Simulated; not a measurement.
## Al(111) + 1 layer Ti(0001) / 5.0 Å vacuum / Al(111) under bias

What do a few layers of another metal do to the tunnel current? Case: Al(111) + 1 layer Ti(0001) / 5.0 Å vacuum / Al(111).

Method: plane-wave DFT, PBE, PAW files; density and current solved under bias between two reservoirs (Landauer), atoms on ideal sites.

**1. The structure**

The cell holds 23 atoms: 22 Al and 1 Ti. Cell: a = 2.862 Å, b = 2.862 Å, c = 68.155 Å, α = 90.0°, β = 90.0°, γ = 120.0°. It derives from Al and Ti. Regions: left lead, 12 atoms (11 Al and 1 Ti); right lead, 11 atoms (11 Al). Vacuum lies along c.

**2. Current against voltage**

The density is solved on a 8×8 mesh with one point along the slab's normal, since vacuum closes the cell; the transmission takes a finer 18×18 mesh, because tunnelling weighs small parts of the zone. The current is taken at 300 K, and the energy step of 0.036 eV resolves that Fermi function; the density is filled with the wider smearing of 0.1 eV, which the coarser mesh needs. The outer part of each lead acts as a reservoir. Both signs of the bias are run because the two electrodes differ.

input.yaml

```yaml
crystal:
  lattice:
    - [2.862347037, 0.0, 0.0]
    - [-1.4311735185, 2.4788652485, 0.0]
    - [0.0, 0.0, 68.15482737]
  atoms:
    - { symbol: Al, position: [0.0, 0.0, 0.1027073249] }
    - { symbol: Al, position: [0.3333333333, 0.6666666667, 0.1369983159] }
    - { symbol: Al, position: [0.6666666667, 0.3333333333, 0.1712893068] }
    - { symbol: Al, position: [0.0, 0.0, 0.2055802978] }
    - { symbol: Al, position: [0.3333333333, 0.6666666667, 0.2398712888] }
    - { symbol: Al, position: [0.6666666667, 0.3333333333, 0.2741622797] }
    - { symbol: Al, position: [0.0, 0.0, 0.3084532707] }
    - { symbol: Al, position: [0.3333333333, 0.6666666667, 0.3427442616] }
    - { symbol: Al, position: [0.6666666667, 0.3333333333, 0.3770352526] }
    - { symbol: Al, position: [0.0, 0.0, 0.4113262436] }
    - { symbol: Al, position: [0.3333333333, 0.6666666667, 0.4456172345] }
    - { symbol: Ti, position: [0.6666666667, 0.3333333333, 0.4810203905] }
    - { symbol: Al, position: [0.3333333333, 0.6666666667, 0.5543827655] }
    - { symbol: Al, position: [0.6666666667, 0.3333333333, 0.5886737564] }
    - { symbol: Al, position: [0.0, 0.0, 0.6229647474] }
    - { symbol: Al, position: [0.3333333333, 0.6666666667, 0.6572557384] }
    - { symbol: Al, position: [0.6666666667, 0.3333333333, 0.6915467293] }
    - { symbol: Al, position: [0.0, 0.0, 0.7258377203] }
    - { symbol: Al, position: [0.3333333333, 0.6666666667, 0.7601287112] }
    - { symbol: Al, position: [0.6666666667, 0.3333333333, 0.7944197022] }
    - { symbol: Al, position: [0.0, 0.0, 0.8287106932] }
    - { symbol: Al, position: [0.3333333333, 0.6666666667, 0.8630016841] }
    - { symbol: Al, position: [0.6666666667, 0.3333333333, 0.8972926751] }
kpoints:
  mp_grid: { grid: [8, 8, 1] }
hamiltonian:
  xc: pbe
scf:
  occupations: { method: fermi_dirac, width: 0.1 }
  max_iter: 80
output:
  current_voltage:
    leads: [[4, 5], [16, 17]]
    bias: [0.5, -0.5, 1.0, -1.0]
    kmesh: [18, 18]
    de: 0.036
    electrode_ends: [11, 12]
  write_potential: true
  write_density: true
  volumetric_format: npy
  elf: true
```

The run is started by

```bash
$ dft run input.yaml --threads 4 --pin off --max-ram 15360MiB --backend cpu --events-out ev --progress --plain --runs-dir out
```

Numbers of over 12 decimals in the logs are rounded to 6 here.

Log:

```text
Engine: dft, aarch64-unknown-linux-gnu
Pseudopotentials: kind: paw
Pseudopotential: Al, paw, valence charge 3, recommended cutoff 420 eV (normal), Al.paw
Pseudopotential: Ti, paw, valence charge 12, recommended cutoff 420 eV (normal), Ti.paw
Functional definition: PBE
  parameter kappa = 0.804
  parameter beta = 0.066725
  exchange = pbe_x(kappa = kappa, mu = beta*pi^2/3)
  correlation = pbe_c(beta = beta)
Crystal: 23 atoms, lattice volume = 483.584 Å³
Basis set: ecut = 420 eV, 9491 PW (Γ)
Bands: 62, of which v1, the nominal top of the filled ones, is band 39 counted from 1 (38 counted from 0)
Symmetry: 6 space group operations
Space group: P3m1 (ITA 156), of the structure as read, at distance tolerance 7.8e-5 Å
k-points: 10 of 64 (time reversal used)
Non-local potential: Al, projectors of the file, l = 0: 2, l = 1: 2, l = 2: 1
Non-local potential: Ti, projectors of the file, l = 0: 3, l = 1: 2, l = 2: 3, l = 3: 1
PAW form: soft (Blöchl's): semilocal exchange-correlation on the pseudo side does not see the compensation charge
PAW one-centre angular grid: Al, 110 points (default); XC on 64 Gauss nodes
PAW one-centre angular grid: Ti, 590 points (default); XC on 64 Gauss nodes
Initial density: superposition of atomic densities (neutral atoms: chi_scale 0, normalization atom), corrected by the library's trained network
Initial wavefunctions: pseudopotential atomic-orbital guess
Functional: x = pbe(κ = 0.804, μ = 0.219515), c = pbe(β = 0.066725)
SCF iter   1: F=—  HF=-14323.037543 eV  |F-HF|=—  |Δ(HF+E_count)|=         —  Δρ=5.02e-3  dr2=1.53e1  ethr=1.77e-3  ⟨swp⟩=11.9  Hψ=3969  notcnv=0  defer=19
preconditioner: auto → LDOS  [metal: Δε(μ)=0.048 eV  Ē_g=6.535 eV  σ=0.100 eV  W_gap=0.12  n_scr=42 (ndim 8)  ℏωp=14.1 eV  f_vac=0.143  D(μ)=11.76/eV (n_scr^D=44)  β→1.0]
SCF iter   2: F=—  HF=-14322.990830 eV  |F-HF|=—  |Δ(HF+E_count)|=   4.67e-2  Δρ=1.21e-3  dr2=1.31e-2  ethr=1.77e-3  ⟨swp⟩=1.6  Hψ=736  notcnv=0  defer=32
SCF iter   3: F=—  HF=-14322.991722 eV  |F-HF|=—  |Δ(HF+E_count)|=   8.92e-4  Δρ=6.44e-4  dr2=4.63e-3  ethr=1.67e-5  ⟨swp⟩=2.1  Hψ=994  notcnv=0  defer=39
SCF iter   4: F=—  HF=-14322.991184 eV  |F-HF|=—  |Δ(HF+E_count)|=   5.38e-4  Δρ=1.62e-4  dr2=2.77e-4  ethr=5.93e-6  ⟨swp⟩=2.0  Hψ=950  notcnv=0  defer=39
SCF iter   5: F=—  HF=-14322.991242 eV  |F-HF|=—  |Δ(HF+E_count)|=   5.83e-5  Δρ=6.31e-5  dr2=9.71e-5  ethr=3.55e-7  ⟨swp⟩=2.1  Hψ=979  notcnv=0  defer=39
SCF iter   6: F=—  HF=-14322.991262 eV  |F-HF|=—  |Δ(HF+E_count)|=   1.92e-5  Δρ=2.83e-5  dr2=8.41e-6  ethr=1.25e-7  ⟨swp⟩=2.1  Hψ=920  notcnv=0  defer=39
SCF iter   7: F=—  HF=-14322.991261 eV  |F-HF|=—  |Δ(HF+E_count)|=   8.53e-8  Δρ=8.48e-6  dr2=5.51e-7  ethr=1.08e-8  ⟨swp⟩=2.2  Hψ=1008  notcnv=0  defer=39
SCF iter   8: F=-14322.991262 eV  HF=-14322.991262 eV  |F-HF|=6.91e-10  |Δ(HF+E_count)|=   9.21e-8  Δρ=1.96e-6  dr2=2.93e-8  ethr=1.28e-10  ⟨swp⟩=32.2  Hψ=3412  notcnv=0
SCF 1 converged in 8 iterations: F = -14322.991262 eV  dr2 = 2.93e-8
  greatest PAW one-centre occupation: 0.999 electrons in one spin orbital (limit 2), on the Ti atom at site 11 (counted from 0), in its partial waves of l = 0
bias +0 V, iteration  1: dr2 1.93e-1 eV, mean Fermi level 5.5711 eV
bias +0 V, iteration  2: dr2 3.92e-3 eV, mean Fermi level 5.5703 eV
bias +0 V, iteration  3: dr2 2.80e-5 eV, mean Fermi level 5.5706 eV
bias +0 V, iteration  4: dr2 5.16e-6 eV, mean Fermi level 5.5705 eV
bias +0 V, iteration  5: dr2 6.48e-7 eV, mean Fermi level 5.5704 eV
bias +0 V, iteration  6: dr2 4.06e-8 eV, mean Fermi level 5.5704 eV
bias +0.5 V, iteration  1: dr2 1.39e2 eV, mean Fermi level 5.5424 eV
bias +0.5 V, iteration  2: dr2 1.16e0 eV, mean Fermi level 5.5704 eV
bias +0.5 V, iteration  3: dr2 9.94e-2 eV, mean Fermi level 5.5652 eV
bias +0.5 V, iteration  4: dr2 2.73e-3 eV, mean Fermi level 5.5680 eV
bias +0.5 V, iteration  5: dr2 9.33e-5 eV, mean Fermi level 5.5682 eV
bias +0.5 V, iteration  6: dr2 1.23e-4 eV, mean Fermi level 5.5682 eV
bias +0.5 V, iteration  7: dr2 2.86e-5 eV, mean Fermi level 5.5684 eV
bias +0.5 V, iteration  8: dr2 3.88e-6 eV, mean Fermi level 5.5684 eV
bias +0.5 V, iteration  9: dr2 6.90e-8 eV, mean Fermi level 5.5684 eV
bias -0.5 V, iteration  1: dr2 4.44e-1 eV, mean Fermi level 5.5757 eV
bias -0.5 V, iteration  2: dr2 1.40e-2 eV, mean Fermi level 5.5760 eV
bias -0.5 V, iteration  3: dr2 5.15e-4 eV, mean Fermi level 5.5759 eV
bias -0.5 V, iteration  4: dr2 2.56e-4 eV, mean Fermi level 5.5758 eV
bias -0.5 V, iteration  5: dr2 2.00e-5 eV, mean Fermi level 5.5761 eV
bias -0.5 V, iteration  6: dr2 1.71e-6 eV, mean Fermi level 5.5762 eV
bias -0.5 V, iteration  7: dr2 7.83e-8 eV, mean Fermi level 5.5762 eV
bias +1 V, iteration  1: dr2 4.00e-1 eV, mean Fermi level 5.5579 eV
bias +1 V, iteration  2: dr2 1.63e-2 eV, mean Fermi level 5.5634 eV
bias +1 V, iteration  3: dr2 4.17e-3 eV, mean Fermi level 5.5654 eV
bias +1 V, iteration  4: dr2 4.96e-3 eV, mean Fermi level 5.5649 eV
bias +1 V, iteration  5: dr2 9.25e-4 eV, mean Fermi level 5.5657 eV
bias +1 V, iteration  6: dr2 2.01e-5 eV, mean Fermi level 5.5663 eV
bias +1 V, iteration  7: dr2 2.30e-6 eV, mean Fermi level 5.5663 eV
bias +1 V, iteration  8: dr2 3.87e-7 eV, mean Fermi level 5.5663 eV
bias +1 V, iteration  9: dr2 1.71e-7 eV, mean Fermi level 5.5663 eV
bias +1 V, iteration 10: dr2 1.17e-8 eV, mean Fermi level 5.5663 eV
bias -1 V, iteration  1: dr2 1.98e0 eV, mean Fermi level 5.5876 eV
bias -1 V, iteration  2: dr2 2.32e-1 eV, mean Fermi level 5.5868 eV
bias -1 V, iteration  3: dr2 3.94e-3 eV, mean Fermi level 5.5868 eV
bias -1 V, iteration  4: dr2 1.01e-3 eV, mean Fermi level 5.5872 eV
bias -1 V, iteration  5: dr2 1.07e-3 eV, mean Fermi level 5.5867 eV
bias -1 V, iteration  6: dr2 2.06e-5 eV, mean Fermi level 5.5872 eV
bias -1 V, iteration  7: dr2 1.99e-6 eV, mean Fermi level 5.5873 eV
bias -1 V, iteration  8: dr2 1.18e-7 eV, mean Fermi level 5.5873 eV
bias -1 V, iteration  9: dr2 2.12e-8 eV, mean Fermi level 5.5873 eV
transmission: 126 of 1184 steps passed
transmission: 238 of 1184 steps passed
[...]
transmission: 1184 of 1184 steps passed
WARN: The output density's exchange-correlation potential varies sharply where the density is thin. Do not read a vacuum level from v_tot or v_xc, or from such a field of the output density. On a cell that repeats whose density bears no net charge and no dipole along the vacuum's axis use v_es (v_loc + v_h of the components); under efield.dipole_correction with no amplitude use v_es + v_field, which holds any externa [...]
SCF converged after 8 iterations
Free energy (F): -14322.991262 eV
Harris-Foulkes:  -14322.991262 eV  (|F-HF|=6.91e-10)
Internal energy: -14322.595749 eV  (E = F + TS)
E sigma→0 (E₀):  -14322.793505 eV
Entropy (-TS):   -0.395512 eV (-17.196 meV/atom)
Fermi energy:    5.564495 eV
--- Per-component energies (eV) ---
  E_band       = -165.183267
  E_kinetic    = 764.743585
  E_local      = -40083.939561  (includes V_loc(G=0)·N_el)
  E_nonlocal   = 236.525206
  E_hartree    = 19960.528997
  E_xc         = -966.246251
  E_vxc        = -751.847039  (∫ρ·V_xc dr)
  E_paw        = -11329.002684  (= ΣΔE_a)
  E_vpaw       = -251.701846  (= ΣTr[D̂ρ^β])
  E_aug_tail   = 0.000071  (compensation charges beyond the density's cutoff)
  E_ewald      = 17094.794888
  E_smearing   = -0.395512  (= −TS)
  E_closure    = 0.000000  (closes the sum)
  Σ components = -14322.991262   (vs F -14322.991262, Δ=0.00e0)
--- Band table (eV; the first three rows and the last of 10) ---
  k-point 0: bands = [... 35 lower, 5.6265, 6.4740, 6.5582, 6.5582, 6.6779, 7.7431, 7.9209, 8.0511, ... 19 higher]
  k-point 1: bands = [... 35 lower, 5.8283, 6.2498, 6.7391, 6.8707, 6.9509, 7.7649, 7.9585, 8.1245, ... 19 higher]
  k-point 2: bands = [... 35 lower, 6.3328, 6.5259, 7.1516, 7.3571, 7.6010, 7.6749, 7.7697, 7.7856, ... 19 higher]
  k-point 9: bands = [... 35 lower, 4.4637, 4.4781, 4.5127, 4.5282, 4.6646, 4.7468, 4.8793, 4.9432, ... 19 higher]
--- Current–voltage curve ---
  leads      : [4, 5] from 7.00 to 30.37 and [16, 17] from 37.78 to 61.15 Å, reservoirs outside 21.87 and 46.28
  electrodes : end at 32.78 and 37.78 Å
  density    : 102 bands, filled at a thermal energy of 1.000e-1 eV; current at 300 K
  bias (V)   current (A)   every other point   every other energy   edges, levels   drop (V)   electrons moved   misfit (meV)   iterations
        +0      0.0000e0            0.0000e0             0.0000e0        0.0000e0     +0.000            0.00e0           12.6   6
      +0.5     7.7160e-6           6.9951e-6            7.7324e-6       3.6962e-9     +0.433           8.29e-4           17.2   9
      -0.5    -6.2503e-6          -6.5404e-6           -6.2180e-6      9.2680e-11     -0.467          -1.40e-3           14.9   7
        +1     1.1965e-5           1.0950e-5            1.1936e-5       2.6684e-8     +0.890           6.98e-3           19.0   10
        -1    -8.5622e-6          -9.3984e-6           -8.5709e-6      5.5232e-11     -0.945          -8.63e-3           14.4   9
  At 0 V the conductance is 1.8973e-5 S, 2.6741e14 S/m².
```

Elapsed: 4.7 min, on 4 threads of Arm Neoverse V1, shared host; peak memory 1.6 GiB.

This step gave:

| Quantity | Value |
| --- | --- |
| free energy | -14322.9913 eV |
| energy at zero smearing | -14322.7935 eV |
| Fermi energy | 5.564 eV |
| conductance at 0 V | 2.67e14 S/m² |
| conductance at 0 V per cell | 0.2449 G₀ |
| current at 0.5 V | 7.72e-6 A |
| voltage drop at 0.5 V | 0.4333 V |
| current at -0.5 V | -6.25e-6 A |
| voltage drop at -0.5 V | -0.4669 V |
| current at 1 V | 1.20e-5 A |
| voltage drop at 1 V | 0.8903 V |
| current at -1 V | -8.56e-6 A |
| voltage drop at -1 V | -0.9450 V |
| cell area | 7.095 Å² |
| I/V at the lowest positive bias, per cell | 0.1992 G₀ |

Cell area 7.095 Å². Current through one cell, I against bias:

| bias (V) | current through one cell, I (μA) |
| --- | --- |
| -1.000 | -8.56 |
| -0.500 | -6.25 |
| 0.000 | 0 |
| 0.500 | 7.72 |
| 1.000 | 12.0 |

Curves for up to five of the biases; the window between the two Fermi levels is ±V/2. Table of transmission per spin, zone mean by energy, zero at the mean Fermi level; read off at these points:

| energy (eV) | 0 V | 0.5 V | -0.5 V | 1 V | -1 V |
| --- | --- | --- | --- | --- | --- |
| -0.792 | - | - | - | 0.0645 | 0.0395 |
| -0.720 | - | - | - | 0.0887 | 0.0537 |
| -0.648 | - | - | - | 0.0724 | 0.0622 |
| -0.612 | - | - | - | 0.0724 | 0.0720 |
| -0.540 | - | 0.0568 | 0.0591 | 0.0651 | 0.127 |
| -0.468 | - | 0.0585 | 0.0760 | 0.0603 | 0.156 |
| -0.396 | - | 0.0764 | 0.0937 | 0.0608 | 0.210 |
| -0.360 | - | 0.0701 | 0.116 | 0.0613 | 0.210 |
| -0.288 | 0.0928 | 0.0778 | 0.215 | 0.0675 | 0.221 |
| -0.216 | 0.123 | 0.101 | 0.216 | 0.0792 | 0.190 |
| -0.144 | 0.202 | 0.127 | 0.234 | 0.0895 | 0.143 |
| -0.108 | 0.228 | 0.148 | 0.237 | 0.0916 | 0.145 |
| -0.036 | 0.250 | 0.218 | 0.185 | 0.121 | 0.120 |
| 0.000 | 0.253 | 0.256 | 0.157 | 0.140 | 0.110 |
| 0.036 | 0.246 | 0.260 | 0.137 | 0.157 | 0.0741 |
| 0.108 | 0.197 | 0.274 | 0.109 | 0.214 | 0.0540 |
| 0.144 | 0.167 | 0.256 | 0.110 | 0.257 | 0.0824 |
| 0.216 | 0.123 | 0.197 | 0.0835 | 0.291 | 0.0413 |
| 0.288 | 0.116 | 0.187 | 0.0589 | 0.288 | 0.0351 |
| 0.360 | - | 0.127 | 0.0517 | 0.231 | 0.0323 |
| 0.396 | - | 0.111 | 0.0447 | 0.2 | 0.0316 |
| 0.468 | - | 0.0997 | 0.0439 | 0.197 | 0.0308 |
| 0.540 | - | 0.101 | 0.0527 | 0.135 | 0.0334 |
| 0.612 | - | - | - | 0.106 | 0.0338 |
| 0.648 | - | - | - | 0.0973 | 0.0325 |
| 0.720 | - | - | - | 0.122 | 0.0354 |
| 0.792 | - | - | - | 0.0788 | 0.0390 |

The open channels of the leads at 0 V, zone mean by energy, zero at the Fermi level:

| energy (eV) | channels left | channels right |
| --- | --- | --- |
| -0.288 | 1.28 | 1.24 |
| -0.252 | 1.28 | 1.28 |
| -0.216 | 1.28 | 1.28 |
| -0.180 | 1.28 | 1.32 |
| -0.144 | 1.35 | 1.35 |
| -0.108 | 1.35 | 1.32 |
| -0.072 | 1.32 | 1.32 |
| -0.036 | 1.32 | 1.30 |
| 0.000 | 1.34 | 1.34 |
| 0.036 | 1.37 | 1.37 |
| 0.072 | 1.37 | 1.37 |
| 0.108 | 1.37 | 1.37 |
| 0.144 | 1.37 | 1.37 |
| 0.180 | 1.30 | 1.30 |
| 0.216 | 1.34 | 1.37 |
| 0.252 | 1.37 | 1.37 |
| 0.288 | 1.41 | 1.43 |

Table of Hartree potential energy less that at 0 V, planar mean by z:

| z (Å) | 0.5 V (eV) | -0.5 V (eV) | 1 V (eV) | -1 V (eV) |
| --- | --- | --- | --- | --- |
| 0 | -0.00375 | -0.0122 | -0.0131 | -0.00652 |
| 5 | 0.228 | -0.236 | 0.454 | -0.464 |
| 10 | 0.248 | -0.241 | 0.495 | -0.480 |
| 15 | 0.238 | -0.239 | 0.478 | -0.476 |
| 20 | 0.227 | -0.226 | 0.452 | -0.452 |
| 25 | 0.228 | -0.230 | 0.453 | -0.462 |
| 30 | 0.222 | -0.230 | 0.429 | -0.462 |
| 35 | -0.218 | 0.109 | -0.275 | 0.0163 |
| 40 | -0.209 | 0.229 | -0.427 | 0.472 |
| 45 | -0.208 | 0.241 | -0.443 | 0.489 |
| 50 | -0.221 | 0.240 | -0.450 | 0.493 |
| 55 | -0.245 | 0.248 | -0.494 | 0.507 |
| 60 | -0.246 | 0.255 | -0.495 | 0.516 |
| 65 | -0.153 | 0.142 | -0.316 | 0.303 |

Electrostatic potential energy in the ca plane at fractional y = 0.333, with atoms of Al and Ti within 0.2 Å of it. With pseudopotentials it is smooth inside the atoms' cores, unlike the true potential.

Ten even steps from '0' (-26 eV) to '9' (10 eV), each cell a mean:
```
78886434688877889877888631147899999998778887
88874464478888999988888400015899999999888885
89874575478988999999997300005899999999989874
88875454478888899988888400016899999999888885
77887444688877888877888742257999999998777887
56888777888655788755688877788999999987656788
46888888888644688754689988889999999987545788
56888767888755788765688876678999999987656888
```
Columns run along c (16.0 Å, from fractional 0.35 to 0.58 of the cell; values clipped at the 3rd and 97th percentile), rows up along a (2.9 Å). Atoms in or near the plane, at fractional coordinates: Al at (0.38, 0.67), Ti at (0.48, 0.67).

ELF in the ca plane at fractional y = 0.333, with atoms of Al and Ti within 0.2 Å of it. It is the smooth field of the valence electrons, not physical close to the nuclei.

Ten even steps from '0' (0.03) to '9' (0.73), each cell a mean:
```
88777534777887655678873147630111001368998777
78785010588886433578862374671000001257887676
77885030488876322478861481382000000257877676
88786101588886433578862276761000001357887777
88777645777887655678873136520121001479998777
77666788666777877776776322223441001489987667
66656787656667888865677533345642002589976666
77767888767777777777775312112331001479987667
```
Columns run along c (16.0 Å, from fractional 0.35 to 0.58 of the cell), rows up along a (2.9 Å). Atoms in or near the plane, at fractional coordinates: Al at (0.38, 0.67), Ti at (0.48, 0.67).

Valence density in the ca plane at fractional y = 0.333, with atoms of Al and Ti within 0.2 Å of it. It is the smooth field of the valence electrons, not physical close to the nuclei.

Ten steps, logarithmic in the rise over the least value, from '0' (0.01 × 1e0 e/Å³) to '9' (9.68 × 1e0 e/Å³), each cell a mean:
```
22222212222222211222222257641000000011222222
22222111222222111122222479962000000011222222
22222101222222111122222589973000000011222222
22222111222222111122222479862000000011222222
22222222222222222222222246531000000011222222
22222222222222222222222223221000000011222222
22222222222222222222222222211000000012222222
22222222222222222222222223321000000011222222
```
Columns run along c (16.0 Å, from fractional 0.35 to 0.58 of the cell), rows up along a (2.9 Å). Atoms in or near the plane, at fractional coordinates: Al at (0.38, 0.67), Ti at (0.48, 0.67).

The biased cycles converged, and the potential of a lead differs from one period to the next by at most 19 meV, within some hundredths of an eV as wanted.

By hand: at 1 V the transmission averages 0.155 per spin between −V/2 and V/2, so I ≈ G0 T V = 7.748×10⁻⁵ S × 0.155 × 1 V = 1.2e-5 A, against 1.2e-5 A from the program's sum.

**3. Differences of the sweep**

This step: plane-wave DFT, PBE, PAW files; density and current solved under bias between two reservoirs (Landauer), differences of the sweep.

The dI/dV by differences by bias:

| bias (V) | dI/dV by differences (G0 a cell) |
| --- | --- |
| -0.750 | 0.0597 |
| -0.250 | 0.161 |
| 0.250 | 0.199 |
| 0.750 | 0.110 |

Rectification, by row:

| \|V\| (V) | I(+V) / \|I(-V)\| |
| --- | --- |
| 0.5 | 1.234 |
| 1 | 1.397 |

**4. The same junction, with changed settings**

The same run once more with an input made wrong on purpose.

This step: plane-wave DFT, PBE, PAW files; density and current solved under bias between two reservoirs (Landauer), atoms on ideal sites; changed: kpoints.mp_grid.grid = [8, 7, 2].

input.yaml, as its differences from that of step 2:

```diff
@@ -30,3 +30,3 @@
 kpoints:
-  mp_grid: { grid: [8, 8, 1] }
+  mp_grid: { grid: [8, 7, 2] }
 hamiltonian:
@@ -46,2 +46 @@
   volumetric_format: npy
-  elf: true
```

Log:

```text
Error: inconsistent input (output.current_voltage, kpoints.mp_grid): the cell ends in vacuum along the current: give the mesh one point along the third vector, the same at each shift
```

Wall time 0.6 s (4 threads); peak memory 0.074 GiB.

The input was rejected at the start.

The program's message: “Error: inconsistent input (output.current_voltage, kpoints.mp_grid): the cell ends in vacuum along the current: give the mesh one point along the third vector, the same at each shift”

The change that led to it: kpoints.mp_grid.grid = [8, 7, 2].

**5. Summary of results**

```yaml
conductance_at_0_v: 2.7e14 S/m²
current_density_at_minus_1_v: -1.21e14 A/m²
current_density_at_minus_0p5_v: -8.81e13 A/m²
current_density_at_0p5_v: 1.09e14 A/m²
current_density_at_1_v: 1.69e14 A/m²
voltage_drop_at_1_v: 0.890 V
```

In words: The junction passes 1.7e14 A/m² at 1 V and has a conductance of 2.7e14 S/m² at 0 V. With 0.24 G0 per surface cell the junction lies between tunnelling and contact. 89.0 % of the bias falls between the cuts in the two leads at 1 V, the rest at the reservoirs. From 0.5 to 1 V in size, I/V changes by a factor of 0.78 on the positive branch (sublinear) and 0.68 on the negative one (sublinear). At ±1 V the current is 1.4 times larger when the lower lead has the higher Fermi level, and the half mesh gives the same sense (1.2). On every other k-point the current differs by up to 9.8 % (at -1 V), a sign, though no proof, that the mesh serves. Ti(0001) is compressed by 3.0 % in plane to fit Al(111).

[Logs are printed without paths, hosts, clocks, repeated set-up lines and the standing remarks that a program may print on its own settings, such as how far it seeks lower states.]

[Hosts, paths, dates, database ids (printed as entryN), source tags and the programs' standing remarks are cut or masked in the printed files.]
